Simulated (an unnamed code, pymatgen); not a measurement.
# What cell gives these lines?

A single-phase powder gives the lines below with Cu Kα1 X-rays, λ = 1.54056 Å. Its formula is CaMn2H2. Its calculated density is 4.21 g/cm³.

The pattern is calculated, not measured: kinematic powder X-ray diffraction, neutral independent atoms without anomalous dispersion, Lorentz-polarisation factor of an unpolarised beam without monochromator (pymatgen; no thermal factor). In this Laue class inequivalent planes fall at the same angle; a line is named by one strong member, which may differ between radiations. Listed are lines of intensity 2 or more between 5° and 105°.

| 2θ (°) | d (Å) | I |
| --- | --- | --- |
| 17.292 | 5.1239 | 36.1 |
| 33.091 | 2.7048 | 100.0 |
| 34.995 | 2.5620 | 28.5 |
| 45.396 | 1.9962 | 7.7 |
| 49.534 | 1.8387 | 36.5 |
| 52.857 | 1.7306 | 10.6 |
| 60.870 | 1.5206 | 14.8 |
| 61.562 | 1.5052 | 16.6 |
| 62.082 | 1.4938 | 28.0 |
| 80.803 | 1.1884 | 4.1 |
| 82.195 | 1.1718 | 11.6 |
| 82.807 | 1.1647 | 6.5 |
| 93.038 | 1.0616 | 5.3 |
| 94.254 | 1.0511 | 4.8 |
| 101.022 | 0.9981 | 2.6 |
| 103.049 | 0.9839 | 8.7 |
| 103.521 | 0.9807 | 7.7 |
| 104.298 | 0.9755 | 4.6 |

**Task.** Index the lines, give the cell and say what the absences tell of the space group.

A cell with hexagonal axes accounts for every line: 1/d² = 4(h² + hk + k²)/(3a²) + l²/c². Least squares over the listed lines gives 4/(3a²) = 0.098596 and 1/c² = 0.038089 Å⁻².

```
 2θ (°)  1/d² obs  hkl  1/d² calc
 17.292   0.03809  001    0.03809
 33.091   0.13668  011    0.13668
 34.995   0.15236  002    0.15236
 45.396   0.25095  012    0.25095
 49.534   0.29579  110    0.29579
 52.857   0.33387  111    0.33388
 60.870   0.43248  201    0.43247
 61.562   0.44140  013    0.44140
 62.082   0.44814  112    0.44814
 80.803   0.70801  104    0.70802
 82.195   0.72826  121    0.72826
 82.807   0.73718  203    0.73718
 93.038   0.88736  300    0.88736
 94.254   0.90521  114    0.90521
101.022   1.00381  024    1.00381
103.049   1.03297  123    1.03297
103.521   1.03972  302    1.03972
104.298   1.05082  015    1.05082
```

Cell: a = 3.6774 Å, c = 5.1239 Å; volume 60.0 Å³.

In the true structure no condition holds for general hkl: the lattice is primitive. The space group sets no further condition on zones or rows. Absences alone leave P3, P-3, P312, P321, P3m1, P31m, P-31m, P-3m1, P6, P-6, P6/m, P622, P6mm, P-6m2, P-62m and P6/mmm; intensities must choose among them.

Z = ρV/(1.6605 M) = 4.21 × 60.0/(1.6605 × 151.97) = 1.00, so Z = 1.

The structure behind the pattern is CaMn₂H₂ in P-3m1 (no. 164):

| site | atom | x | y | z |
| --- | --- | --- | --- | --- |
| 2d | Mn | 2/3 | 1/3 | 0.5386 |
| 1a | Ca | 0 | 0 | 0 |
| 2d | H | 2/3 | 1/3 | 0.8476 |

The structure is made up (other elements in a known structure type) and was relaxed with DFT (PBE) in that symmetry; it need not be stable.

Measured cost of the runs behind these results (CaMn2H2), all on 4 threads of Arm Neoverse V1, shared host:

| program | run | level | atoms | k-mesh | cutoff | wall time |
| --- | --- | --- | --- | --- | --- | --- |
| pymatgen | X-ray powder pattern | – | – | – | – | 1.8 s |
| unnamed code | cell relaxation | PBE, spin-polarised | 5 | 7×7×6 | 420 eV | 33 s |

[Logs are printed without paths, hosts, clocks, repeated set-up lines and the standing remarks that a program may print on its own settings, such as how far it seeks lower states.]

[A formula made up here can match a known compound.]
